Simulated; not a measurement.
# RbNbS3 in I4/mmm, a phase reached by a soft mode: following an unstable mode, part 2 of 3

Wanted: the energy along a soft mode of RbNbS3 in I4/mmm, a phase reached by a soft mode and the structure at the end.

DFT PBE, scalar-relativistic, plane waves, PAW; PAW set soft_1.

So far. Step 4 (The mode frozen in, largest atomic shift 0.04 Å): The run ends at a pressure of 0.11 GPa, with forces up to 0.064 eV/Å. Step 5 (Energy along the mode, all amplitudes (two of the runs …): The lowest of the steps tried is at 0.04 Å, 0.357 meV/atom below the parent; the bottom of the well need not coincide with a step.

The structure was built from a prototype and need not be the compound's stable phase.

## (6) Relaxation from the frozen mode

Starting from the lowest point found, all atoms and the cell are let go, so that strain and other modes of the same symmetry can join in.

Contents of input.yaml:

```yaml
crystal:
  lattice:
    - [-3.4671517956, 3.4671517956, 4.9180390968]
    - [3.4671517956, -3.4671517956, 4.9180390968]
    - [3.4671517956, 3.4671517956, -4.9180390968]
  atoms:
    - { symbol: Rb, position: [0.25, 0.75, 0.5] }
    - { symbol: Rb, position: [0.75, 0.25, 0.5] }
    - { symbol: Nb, position: [0.0, 0.0, 0.0] }
    - { symbol: Nb, position: [0.5, 0.5, 0.0] }
    - { symbol: S, position: [0.2582968176, 0.7417031824, 0.0] }
    - { symbol: S, position: [0.7417031824, 0.2582968176, 0.0] }
    - { symbol: S, position: [0.2414924327, 0.2414924327, 0.0] }
    - { symbol: S, position: [0.7585075673, 0.7585075673, 0.0] }
    - { symbol: S, position: [0.2501390348, 0.2501390348, 0.5002780697] }
    - { symbol: S, position: [0.7498609652, 0.7498609652, 0.4997219303] }
kpoints:
  mp_grid: { grid: [6, 6, 6] }
hamiltonian:
  xc: pbe
  pseudopotentials: { kind: paw, paw: { folder: soft_1 } }
scf:
  occupations: { method: methfessel_paxton, width: 0.2 }
output:
  forces: true
  stress: true
  eigenvalues: true
relax:
  adjacent_minimum: "off"
  f_tol: 0.002
  max_steps: 120
  cell: { stress_tol: 0.03 }
```

Launch:

```
$ dft run input.yaml --threads 4 --pin off --max-ram 16384MiB --backend cpu --events-out ev --progress --plain --runs-dir out
```

Numbers of over 12 decimals in the logs are rounded to 6 here.

Output:

```text
[...]
Crystal: 10 atoms, lattice volume = 236.482 Å³
Basis set: ecut = 420 eV, 4645 PW (Γ), exchange–correlation on 96×96×96 points (8 copies of the dense FFT grid, shifted against one another)
Bands: 50, of which v1, the nominal top of the filled ones, is band 40 counted from 1 (39 counted from 0)
Symmetry: 8 space group operations
[...]
k-points: 46 of 216
[...]
SCF iter   1: F=—  HF=-21065.031496 eV  |F-HF|=—  |Δ(HF+E_count)|=         —  Δρ=5.66e-2  dr2=1.65e1  ethr=3.10e-3  ⟨swp⟩=8.9  Hψ=10608  notcnv=0
[...]
SCF iter  10: F=-21061.363930 eV  HF=-21061.363930 eV  |F-HF|=1.12e-8  |Δ(HF+E_count)|=   6.32e-8  S|Δr|=    0.00e0  Δρ=2.35e-6  dr2=2.18e-8  ethr=1.25e-10  ⟨swp⟩=4.0  Hψ=8525  notcnv=0
SCF 1 converged in 10 iterations: F = -21061.363930 eV  dr2 = 2.18e-8
[...]
relax step   1: F+E_penalty+E_count = -21061.36393006 eV  Δ(F+E_penalty+E_count) = +0.000e0 eV  max|allowed force component| = 4.634e-2 eV/Å  Δτ_max = 0.0000 Å  P = +0.112 GPa  Ω = 236.482 Å³  (10 SCF iters, dr2 threshold 1.00e-7 eV, accepted)
Crystal: 10 atoms, lattice volume = 236.788 Å³
[...]
iter 1 solved again at ethr=4.93e-7 eV; its pass at ethr=3.10e-3 eV (dr2=3.94e-4 eV) is discarded
[...]
SCF iter   5: F=-21061.365130 eV  HF=-21061.365130 eV  |F-HF|=1.78e-9  |Δ(HF+E_count)|=   9.95e-8  S|Δr|=    0.00e0  Δρ=3.70e-6  dr2=6.08e-8  ethr=4.91e-10  ⟨swp⟩=4.9  Hψ=7863  notcnv=0
SCF 2 converged in 5 iterations: F = -21061.365130 eV  dr2 = 6.08e-8
relax step   2: F+E_penalty+E_count = -21061.36513027 eV  Δ(F+E_penalty+E_count) = -1.200e-3 eV  max|allowed force component| = 1.992e-2 eV/Å  Δτ_max = 0.0031 Å  P = -0.017 GPa  Ω = 236.788 Å³  energy of the carried Pulay correction = -1.868e-5 eV  (5 SCF iters, dr2 threshold 3.92e-7 eV, accepted)
Crystal: 10 atoms, lattice volume = 236.628 Å³
[...]
SCF iter   5: F=-21061.365277 eV  HF=-21061.365277 eV  |F-HF|=6.26e-10  |Δ(HF+E_count)|=   2.41e-8  S|Δr|=    0.00e0  Δρ=1.93e-6  dr2=1.56e-8  ethr=3.10e-11  ⟨swp⟩=5.3  Hψ=10372  notcnv=0
SCF 3 converged in 5 iterations: F = -21061.365277 eV  dr2 = 1.56e-8
[...]
relax step   3: F+E_penalty+E_count = -21061.36527711 eV  Δ(F+E_penalty+E_count) = -1.468e-4 eV  max|allowed force component| = 3.211e-3 eV/Å  Δτ_max = 0.0025 Å  P = +0.011 GPa  Ω = 236.628 Å³  energy of the carried Pulay correction = -8.904e-6 eV  (5 SCF iters, dr2 threshold 2.48e-8 eV, accepted)
[...]
relax step   4: F+E_penalty+E_count = -21061.36528210 eV  Δ(F+E_penalty+E_count) = -4.995e-6 eV  max|allowed force component| = 2.530e-3 eV/Å  Δτ_max = 0.0005 Å  P = -0.003 GPa  Ω = 236.657 Å³  energy of the carried Pulay correction = -1.065e-5 eV  (5 SCF iters, dr2 threshold 6.45e-10 eV, accepted)
[...]
relax step   5: F+E_penalty+E_count = -21061.36515224 eV  Δ(F+E_penalty+E_count) = +1.299e-4 eV  max|allowed force component| = 1.200e-2 eV/Å  Δτ_max = 0.0067 Å  P = -0.001 GPa  Ω = 236.651 Å³  energy of the carried Pulay correction = -1.028e-5 eV  (7 SCF iters, dr2 threshold 4.00e-10 eV, rejected (line search))
[...]
relax step   6: F+E_penalty+E_count = -21061.36528500 eV  Δ(F+E_penalty+E_count) = -2.895e-6 eV  max|allowed force component| = 2.549e-4 eV/Å  Δτ_max = 0.0005 Å  P = +0.003 GPa  Ω = 236.637 Å³  energy of the carried Pulay correction = -9.436e-6 eV  (8 SCF iters, accepted)
[...]
SCF iter   1: F=—  HF=-21061.365456 eV  |F-HF|=—  |Δ(HF+E_count)|=         —  Δρ=1.00e-5  dr2=3.25e-8  ethr=3.17e-6  ⟨swp⟩=3.1  Hψ=15781  notcnv=0
eigensolver tolerance schedule: the retry pair's looser diagonalisation over-reported the residual by 78012.05 of it (diagonalisation noise at an unbounded share of the residual, at the tolerance the schedule requests for it); recorded, not acted on — ethr = c·dr2/N_el stays at c = 1.0e-1
[...]
SCF iter   2: F=—  HF=-21061.365292 eV  |F-HF|=—  |Δ(HF+E_count)|=   1.64e-4  S|Δr|=    0.00e0  Δρ=5.08e-6  dr2=7.88e-9  ethr=4.07e-11  ⟨swp⟩=4.7  Hψ=7167  notcnv=0
[...]
SCF iter   4: F=-21061.365293 eV  HF=-21061.365293 eV  |F-HF|=3.24e-10  |Δ(HF+E_count)|=   5.04e-7  S|Δr|=    0.00e0  Δρ=1.32e-7  dr2=2.02e-11  ethr=1.00e-12  ⟨swp⟩=8.7  Hψ=12813  notcnv=0
SCF 7 converged in 4 iterations: F = -21061.365293 eV  dr2 = 2.02e-11
relax step   7: F+E_penalty+E_count = -21061.36529324 eV  Δ(F+E_penalty+E_count) = -8.236e-6 eV  max|allowed force component| = 2.595e-4 eV/Å  Δτ_max = 0.0000 Å  P = +0.003 GPa  Ω = 236.637 Å³  stress off target by 5.27e-3 GPa  SCF on the basis re-selected at this cell (its energy is not comparable with the rows above)  (4 SCF iters)
basis re-selected at this cell: Δ(F+E_penalty+E_count) = -8.236e-6 eV, ΔP = -0.000 GPa vs the last step (what re-selecting the basis moved, of the pressure what is left beyond the Pulay correction that the steps carried, after the strain that the cell walked since its last selection, with what the two solves' SCF thresholds leave and, on support functions, any second-order correction that the steps lacked; it is no m [...]
SCF converged after 4 iterations
[...]
Free energy (F): -21061.365293 eV
[...]
Internal energy: -21061.384079 eV  (E = F + TS)
E sigma→0 (E₀):  -21061.369990 eV
Entropy (-TS):   0.018786 eV (1.879 meV/atom)
Fermi energy:    6.879284 eV
[...]
--- Forces (eV/Å), atoms counted from 1 ---
  atom   1  Rb     0.00000000     0.00000000    -0.00000000
  atom   2  Rb     0.00000000    -0.00000000     0.00000000
  atom   3  Nb    -0.00000000     0.00000000     0.00000000
  atom   4  Nb    -0.00000000     0.00000000     0.00000000
  atom   5  S      0.00007661    -0.00007661    -0.00000000
  atom   6  S     -0.00007661     0.00007661     0.00000000
  atom   7  S      0.00000000     0.00000000     0.00025946
  atom   8  S     -0.00000000    -0.00000000    -0.00025946
  atom   9  S     -0.00000160    -0.00000160     0.00000000
  atom  10  S      0.00000160     0.00000160    -0.00000000
  max |Σ_I F_I| component: 6.94e-18 eV/Å
--- Stress (GPa, compression-positive) ---
        0.002141      -0.002546       0.000000
       -0.002546       0.002141      -0.000000
        0.000000      -0.000000       0.005272
  P = ⅓ Tr σ = 0.0032 GPa (0.032 kbar)
--- Band table (eV; the first three rows and the last of 46) ---
  k-point 0: bands = [... 36 lower, 6.2739, 6.4656, 6.4656, 6.4696, 7.0765, 7.0765, 7.1808, 8.2330, ... 6 higher]
  k-point 1: bands = [... 36 lower, 6.2062, 6.2062, 6.6711, 6.6711, 7.1718, 7.3569, 7.3569, 8.2445, ... 6 higher]
  k-point 2: bands = [... 36 lower, 5.8525, 6.1470, 6.1470, 6.1807, 7.1548, 8.2614, 8.3565, 8.3565, ... 6 higher]
  k-point 45: bands = [... 36 lower, 5.2753, 6.1286, 6.1345, 6.3238, 7.0340, 8.2984, 8.7367, 8.7748, ... 6 higher]
--- Relaxed structure (6 steps of the walk, 5 accepted, 1 SCFs on fresh bases) ---
  F+E_penalty+E_count = -21061.36529324 eV   max|allowed force component| = 2.595e-4 eV/Å   (the final SCF, on the basis selected at the relaxed cell)
  cell:  # Å, volume = 236.6366 Å³
    - [-3.475660, 3.475660, 4.915311]
    - [3.475660, -3.475660, 4.915311]
    - [3.462850, 3.462850, -4.915311]
  atoms:
    - { symbol: Rb, position: [0.250000, 0.75, 0.500000] }
    - { symbol: Rb, position: [0.75, 0.250000, 0.500000] }
    - { symbol: Nb, position: [0, 0, 0] }
    - { symbol: Nb, position: [0.5, 0.5, 0] }
    - { symbol: S, position: [0.257859, 0.742141, 0.0] }
    - { symbol: S, position: [0.742141, 0.257859, 0.0] }
    - { symbol: S, position: [0.242139, 0.242139, 0] }
    - { symbol: S, position: [0.757861, 0.757861, 0] }
    - { symbol: S, position: [0.250002, 0.250002, 0.500003] }
    - { symbol: S, position: [0.749998, 0.749998, 0.499997] }
```

Elapsed: 78 s, on 4 threads of Arm Neoverse V2, shared host; peak memory 0.87 GiB; 5.1 min of CPU time.

The steps of the relaxation:

| step | energy less that of the first step (eV) | largest force component (eV/Å) | pressure (GPa) | volume (Å³) |
| --- | --- | --- | --- | --- |
| 1 | 0.0000 | 0.0463 | 0.11 | 236.48 |
| 2 | -0.0012 | 0.0199 | -0.02 | 236.79 |
| 3 | -0.0013 | 0.0032 | 0.01 | 236.63 |
| 4 | -0.0014 | 0.0025 | 0.00 | 236.66 |
| 5 | -0.0012 | 0.0120 | 0.00 | 236.65 |
| 6 | -0.0014 | 0.0003 | 0.00 | 236.64 |
| 7* | -0.0014 | 0.0003 | 0.00 | 236.64 |

Relaxation steps marked * repeat the geometry before them on a plane-wave basis chosen anew for their cell, so energy and pressure can jump there. Relaxation step 5 was tried and not accepted.

Forces are held to the 8 operations that the run works with; a distortion that breaks them can't arise in this run.

| cell as run | before | after | change |
| --- | --- | --- | --- |
| a (Å) | 6.945 | 6.951 | +0.1 % |
| b (Å) | 6.945 | 6.951 | +0.1 % |
| c (Å) | 6.945 | 6.939 | -0.1 % |
| α (°) | 120.10 | 120.06 | -0.0 % |
| β (°) | 120.10 | 120.06 | -0.0 % |
| γ (°) | 89.83 | 90.00 | +0.2 % |
| volume (Å³/atom) | 23.65 | 23.66 | +0.1 % |

Final coordinates:

```cif
data_structure
_symmetry_space_group_name_H-M 'P 1'
_symmetry_Int_Tables_number 1
_cell_length_a 6.9513
_cell_length_b 6.9513
_cell_length_c 6.9385
_cell_angle_alpha 120.061
_cell_angle_beta 120.061
_cell_angle_gamma 90.000
_cell_volume 236.64
loop_
_atom_site_label
_atom_site_type_symbol
_atom_site_fract_x
_atom_site_fract_y
_atom_site_fract_z
_atom_site_occupancy
Rb1 Rb 0.25000 0.75000 0.50000 1
Rb2 Rb 0.75000 0.25000 0.50000 1
Nb3 Nb 0.00000 0.00000 0.00000 1
Nb4 Nb 0.50000 0.50000 0.00000 1
S5 S 0.25786 0.74214 0.00000 1
S6 S 0.74214 0.25786 0.00000 1
S7 S 0.24214 0.24214 0.00000 1
S8 S 0.75786 0.75786 0.00000 1
S9 S 0.25000 0.25000 0.50000 1
S10 S 0.75000 0.75000 0.50000 1
```

This step gave:

| Property | Result |
| --- | --- |
| pressure | 0.003185 GPa |
| volume per atom | 23.66 Å³ |
| gap on the k-mesh | 0.2755 eV |

The distorted start has space group Fmmm; the relaxation ends in I4/mcm.

## (7) The new phase in its own primitive cell

The relaxed structure is symmetrised, reduced to its primitive cell and relaxed tightly, as its phonons need.

Contents of input.yaml:

```yaml
crystal:
  lattice:
    - [-3.4756547222, 3.4756547222, 4.8972099515]
    - [3.4756547222, -3.4756547222, 4.8972099515]
    - [3.4756547222, 3.4756547222, -4.8972099515]
  atoms:
    - { symbol: Rb, position: [0.75, 0.75, 0.0] }
    - { symbol: Rb, position: [0.25, 0.25, 0.0] }
    - { symbol: Nb, position: [0.5, 0.0, 0.5] }
    - { symbol: Nb, position: [0.0, 0.5, 0.5] }
    - { symbol: S, position: [0.2421409247, 0.7421409247, 0.9842818493] }
    - { symbol: S, position: [0.7578590753, 0.2578590753, 0.0157181507] }
    - { symbol: S, position: [0.2578590753, 0.2421409247, 0.5] }
    - { symbol: S, position: [0.7421409247, 0.7578590753, 0.5] }
    - { symbol: S, position: [0.75, 0.25, 0.5] }
    - { symbol: S, position: [0.25, 0.75, 0.5] }
kpoints:
  mp_grid: { grid: [6, 6, 6] }
hamiltonian:
  xc: pbe
  pseudopotentials: { kind: paw, paw: { folder: soft_1 } }
scf:
  occupations: { method: fixed }
output:
  forces: true
  stress: true
  eigenvalues: true
relax:
  adjacent_minimum: "off"
  f_tol: 0.001
  max_steps: 60
  cell: { stress_tol: 0.01 }
```

Output:

```text
[...]
Crystal: 10 atoms, lattice volume = 236.637 Å³
Basis set: ecut = 420 eV, 4645 PW (Γ), exchange–correlation on 96×96×96 points (8 copies of the dense FFT grid, shifted against one another)
Bands: 50, of which v1, the nominal top of the filled ones, is band 40 counted from 1 (39 counted from 0)
Symmetry: 16 space group operations
[...]
k-points: 30 of 216
[...]
- { symbol: Rb, position: [0.250000, 0.250000, 0] }
    - { symbol: Nb, position: [0.5, 0, 0.5] }
    - { symbol: Nb, position: [0, 0.5, 0.5] }
    - { symbol: S, position: [0.242296, 0.742296, 0.984592] }
    - { symbol: S, position: [0.757704, 0.257704, 0.015408] }
    - { symbol: S, position: [0.257704, 0.242296, 0.5] }
    - { symbol: S, position: [0.742296, 0.757704, 0.5] }
    - { symbol: S, position: [0.75, 0.250000, 0.5] }
    - { symbol: S, position: [0.250000, 0.75, 0.5] }
[key lines of the parts left out:]
SCF converged after 9 iterations
Free energy (F): -21061.374829 eV
Fermi energy:    6.763812 eV
P = ⅓ Tr σ = 0.0045 GPa (0.045 kbar)
```

The job ended after 31 s (4 threads; peak memory 0.78 GiB).

Little changed from the start: no atom moved by 0.005 Å and no cell edge by 0.1 %.

Numbers from this step:

- pressure: 0.004473 GPa
- gap on the k-mesh: 0.2704 eV
- direct gap on mesh: 0.2796 eV

The largest force component left is 0.010 meV/Å and the pressure is 0.004 GPa, within the tolerances set. The cell now holds 23.66 Å³/atom.

(Part 2 of 3 ends here.)

[Logs are printed without paths, hosts, clocks, repeated set-up lines and the standing remarks that a program may print on its own settings, such as how far it seeks lower states.]

[Hosts, paths, dates, database ids (printed as entryN), source tags and the programs' standing remarks are cut or masked in the printed files.]
